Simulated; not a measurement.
# Al(110) / 5.0 Å vacuum / Al(110): how fine must the k-mesh be?, part 2 of 2

Aim: the cost and the error of coarse meshes across the current in Al(110) / 5.0 Å vacuum / Al(110).

unnamed code; plane-wave DFT, PBE, PAW files; density and current solved under bias between two reservoirs (Landauer), atoms on ideal sites.

So far. Step 4 (Transmission mesh of span 50 Å): The biased cycles converged, and the potential of a lead differs from one period to the next by at most 33 meV, within some hundredths of an eV as wanted.

## (5) Transmission mesh of span 90 Å

This rung takes 10×7 points for the density and 32×24 for the transmission; the ladder names a rung by the width, 90 Å, that the transmission's count times the spacing of lattice rows has to reach.

r

input.yaml

```yaml
crystal:
  lattice:
    - [2.862347037, 0.0, 0.0]
    - [0.0, 4.04797, 0.0]
    - [0.0, 0.0, 64.7975525926]
  atoms:
    - { symbol: Al, position: [0.0, 0.0, 0.1080287715] }
    - { symbol: Al, position: [0.5, 0.5, 0.1301156167] }
    - { symbol: Al, position: [0.0, 0.0, 0.152202462] }
    - { symbol: Al, position: [0.5, 0.5, 0.1742893073] }
    - { symbol: Al, position: [0.0, 0.0, 0.1963761526] }
    - { symbol: Al, position: [0.5, 0.5, 0.2184629978] }
    - { symbol: Al, position: [0.0, 0.0, 0.2405498431] }
    - { symbol: Al, position: [0.5, 0.5, 0.2626366884] }
    - { symbol: Al, position: [0.0, 0.0, 0.2847235337] }
    - { symbol: Al, position: [0.5, 0.5, 0.306810379] }
    - { symbol: Al, position: [0.0, 0.0, 0.3288972242] }
    - { symbol: Al, position: [0.5, 0.5, 0.3509840695] }
    - { symbol: Al, position: [0.0, 0.0, 0.3730709148] }
    - { symbol: Al, position: [0.5, 0.5, 0.3951577601] }
    - { symbol: Al, position: [0.0, 0.0, 0.4172446054] }
    - { symbol: Al, position: [0.5, 0.5, 0.4393314506] }
    - { symbol: Al, position: [0.0, 0.0, 0.4614182959] }
    - { symbol: Al, position: [0.0, 0.0, 0.5385817041] }
    - { symbol: Al, position: [0.5, 0.5, 0.5606685494] }
    - { symbol: Al, position: [0.0, 0.0, 0.5827553946] }
    - { symbol: Al, position: [0.5, 0.5, 0.6048422399] }
    - { symbol: Al, position: [0.0, 0.0, 0.6269290852] }
    - { symbol: Al, position: [0.5, 0.5, 0.6490159305] }
    - { symbol: Al, position: [0.0, 0.0, 0.6711027758] }
    - { symbol: Al, position: [0.5, 0.5, 0.693189621] }
    - { symbol: Al, position: [0.0, 0.0, 0.7152764663] }
    - { symbol: Al, position: [0.5, 0.5, 0.7373633116] }
    - { symbol: Al, position: [0.0, 0.0, 0.7594501569] }
    - { symbol: Al, position: [0.5, 0.5, 0.7815370022] }
    - { symbol: Al, position: [0.0, 0.0, 0.8036238474] }
    - { symbol: Al, position: [0.5, 0.5, 0.8257106927] }
    - { symbol: Al, position: [0.0, 0.0, 0.847797538] }
    - { symbol: Al, position: [0.5, 0.5, 0.8698843833] }
    - { symbol: Al, position: [0.0, 0.0, 0.8919712285] }
kpoints:
  mp_grid: { grid: [10, 7, 1] }
hamiltonian:
  xc: pbe
scf:
  occupations: { method: fermi_dirac, width: 0.1 }
  max_iter: 80
output:
  current_voltage:
    leads: [[7, 9], [24, 26]]
    bias: [0.5]
    kmesh: [32, 24]
    de: 0.036
    electrode_ends: [16, 17]
  write_potential: true
  write_density: true
  volumetric_format: npy
```

Command:

```console
$ dft run input.yaml --threads 8 --pin off --max-ram 14336MiB --backend cpu --events-out ev --progress --plain --runs-dir out
```

Numbers of over 12 decimals in the logs are rounded to 6 here.

Output:

```text
[...]
Crystal: 34 atoms, lattice volume = 750.789 Å³
Basis set: ecut = 420 eV, 14729 PW (Γ)
Bands: 85, of which v1, the nominal top of the filled ones, is band 51 counted from 1 (50 counted from 0)
Symmetry: 8 space group operations
[...]
k-points: 24 of 70
[...]
SCF iter   1: F=—  HF=-18272.399746 eV  |F-HF|=—  |Δ(HF+E_count)|=         —  Δρ=1.03e-3  dr2=8.56e-2  ethr=1.77e-3  ⟨swp⟩=10.2  Hψ=12240  notcnv=0  defer=65
[...]
SCF iter   6: F=-18272.403916 eV  HF=-18272.403916 eV  |F-HF|=1.16e-8  |Δ(HF+E_count)|=   1.88e-7  Δρ=1.15e-6  dr2=3.46e-8  ethr=9.80e-11  ⟨swp⟩=25.4  Hψ=10664  notcnv=0
SCF 1 converged in 6 iterations: F = -18272.403916 eV  dr2 = 3.46e-8
[...]
bias +0 V, iteration  1: dr2 2.65e-2 eV, mean Fermi level 4.9700 eV
bias +0 V, iteration  2: dr2 1.21e-4 eV, mean Fermi level 4.9684 eV
bias +0 V, iteration  3: dr2 1.62e-5 eV, mean Fermi level 4.9682 eV
bias +0 V, iteration  4: dr2 2.98e-7 eV, mean Fermi level 4.9681 eV
bias +0 V, iteration  5: dr2 2.60e-8 eV, mean Fermi level 4.9680 eV
bias +0.5 V, iteration  1: dr2 1.85e2 eV, mean Fermi level 4.9600 eV
bias +0.5 V, iteration  2: dr2 6.98e-1 eV, mean Fermi level 4.9705 eV
bias +0.5 V, iteration  3: dr2 2.08e-3 eV, mean Fermi level 4.9689 eV
bias +0.5 V, iteration  4: dr2 2.18e-5 eV, mean Fermi level 4.9691 eV
bias +0.5 V, iteration  5: dr2 3.59e-6 eV, mean Fermi level 4.9691 eV
bias +0.5 V, iteration  6: dr2 7.62e-7 eV, mean Fermi level 4.9691 eV
bias +0.5 V, iteration  7: dr2 3.42e-8 eV, mean Fermi level 4.9691 eV
transmission: 668 of 6630 steps passed
transmission: 1328 of 6630 steps passed
[...]
transmission: 6630 of 6630 steps passed
[...]
SCF converged after 6 iterations
Free energy (F): -18272.403916 eV
[...]
Internal energy: -18271.917195 eV  (E = F + TS)
E sigma→0 (E₀):  -18272.160556 eV
Entropy (-TS):   -0.486721 eV (-14.315 meV/atom)
Fermi energy:    4.967884 eV
[...]
--- Band table (eV; the first three rows and the last of 24) ---
  k-point 0: bands = [... 47 lower, 4.3343, 4.6837, 4.6854, 4.7316, 4.7740, 5.0982, 5.2526, 5.4785, ... 30 higher]
  k-point 1: bands = [... 47 lower, 5.3957, 5.4447, 5.4474, 5.5991, 5.6041, 5.7915, 5.8014, 5.9227, ... 30 higher]
  k-point 2: bands = [... 47 lower, 4.7435, 4.9632, 4.9884, 5.7612, 5.9656, 6.1479, 6.1844, 6.9477, ... 30 higher]
  k-point 23: bands = [... 47 lower, 2.7062, 3.0198, 3.0236, 3.1179, 3.1218, 3.1935, 3.1946, 3.5355, ... 30 higher]
--- Current–voltage curve ---
[...]
electrodes : end at 29.90 and 34.90 Å
  density    : 149 bands, filled at a thermal energy of 1.000e-1 eV; current at 300 K
[...]
At 0 V the conductance is 8.5202e-6 S, 7.3534e13 S/m².
```

It took 10 min on 8 threads of Arm Neoverse V2, shared host; peak memory 6.5 GiB.

This step gave:

| Item | Value |
| --- | --- |
| free energy | -18272.4039 eV |
| energy at zero smearing | -18272.1606 eV |
| Fermi energy | 4.968 eV |
| conductance at 0 V | 7.35e13 S/m² |
| conductance at 0 V per cell | 0.1100 G₀ |
| current at 0.5 V | 3.52e-6 A |
| voltage drop at 0.5 V | 0.4783 V |
| I/V at the lowest positive bias, per cell | 0.09092 G₀ |

Cell area 11.587 Å². Current through one cell, I against bias:

```csv
bias (V),"current through one cell, I (μA)"
0.000,0
0.500,3.52
```

Curves for up to five of the biases; the window between the two Fermi levels is ±V/2. Table of transmission per spin, zone mean by energy, zero at the mean Fermi level; read off at these points:

```csv
energy (eV),0 V,0.5 V
-0.540,-,0.0688
-0.504,-,0.0684
-0.468,-,0.0745
-0.432,-,0.0703
-0.396,-,0.0716
-0.360,-,0.0724
-0.324,-,0.0748
-0.288,0.0976,0.0754
-0.252,0.101,0.0788
-0.216,0.0972,0.0806
-0.180,0.0920,0.0732
-0.144,0.101,0.0807
-0.108,0.115,0.0881
-0.072,0.130,0.0899
-0.036,0.113,0.0847
0.000,0.114,0.0945
0.036,0.108,0.0901
0.072,0.111,0.0908
0.108,0.120,0.0952
0.144,0.117,0.103
0.180,0.121,0.109
0.216,0.124,0.101
0.252,0.129,0.110
0.288,0.124,0.104
0.324,-,0.113
0.360,-,0.108
0.396,-,0.112
0.432,-,0.111
0.468,-,0.117
0.504,-,0.120
0.540,-,0.119
```

The open channels of the leads at 0 V, zone mean by energy, zero at the Fermi level:

```csv
energy (eV),channels left,channels right
-0.288,2.06,2.06
-0.252,2.07,2.07
-0.216,2.10,2.10
-0.180,2.13,2.13
-0.144,2.14,2.14
-0.108,2.18,2.18
-0.072,2.18,2.18
-0.036,2.14,2.14
0.000,2.19,2.19
0.036,2.17,2.17
0.072,2.19,2.19
0.108,2.21,2.21
0.144,2.23,2.23
0.180,2.26,2.26
0.216,2.25,2.25
0.252,2.30,2.30
0.288,2.30,2.30
```

Hartree potential energy less that at 0 V, planar mean, 0.5 V against z:

```csv
z (Å),"Hartree potential energy less that at 0 V, planar mean, 0.5 V (eV)"
0,-0.00877
2,0.0867
4,0.181
6,0.248
8,0.251
10,0.250
12,0.249
14,0.247
16,0.246
18,0.245
20,0.243
22,0.243
24,0.242
26,0.242
28,0.239
30,0.238
32,0.0703
34,-0.229
36,-0.239
38,-0.236
40,-0.235
42,-0.236
44,-0.235
46,-0.236
48,-0.242
50,-0.247
52,-0.249
54,-0.246
56,-0.245
58,-0.249
60,-0.227
62,-0.142
64,-0.0468
```

The conductance at 0 V is 7.4e13 S/m², 4.2 % under the 7.7e13 S/m² of the last finished run.

## (6) The ladder

This step: plane-wave DFT, PBE, PAW files; density and current solved under bias between two reservoirs (Landauer), atoms on ideal sites; current against the mesh across the current.

Current at 0.5 V against span of the transmission's mesh:

```csv
span of the transmission's mesh (Å),current at 0.5 V (μA)
12.0,3.91
25.0,3.92
50.0,3.45
90.0,3.52
```

The conductance at 0 V by span of the transmission's mesh:

```csv
span of the transmission's mesh (Å),conductance at 0 V (S/m²)
12.0,1.2e14
25.0,8.2e13
50.0,7.7e13
90.0,7.4e13
```

## (7) Summary of results

```json
{"current at 0.5 V, least span asked of the mesh across the current 50 Å": "3.446 µA", "current at 0.5 V, least span asked of the mesh across the current 90 Å": "3.522 µA"}
```

What this shows: Over the ladder the current at 0.5 V spans 14 %. Against the dearest finished run (10 min), the cheapest (77 s) is 11 % off in the current and the next-dearest (4.1 min) 2.2 %. The dearest run is a reference, not a converged limit. Both meshes change along the ladder, but the two middle rungs share the density's mesh: between them the current moves by 12 %, the effect of the transmission's mesh alone. On every other k-point the current of the dearest run differs by up to 1.2 % (at 0.5 V), a sign, though no proof, that the mesh serves. The drop across the junction at 0.5 V runs from 0.478 to 0.487 V, and the leads' misfit from 21 to 43 meV.

[Logs are printed without paths, hosts, clocks, repeated set-up lines and the standing remarks that a program may print on its own settings, such as how far it seeks lower states.]

[Hosts, paths, dates, database ids (printed as entryN), source tags and the programs' standing remarks are cut or masked in the printed files.]
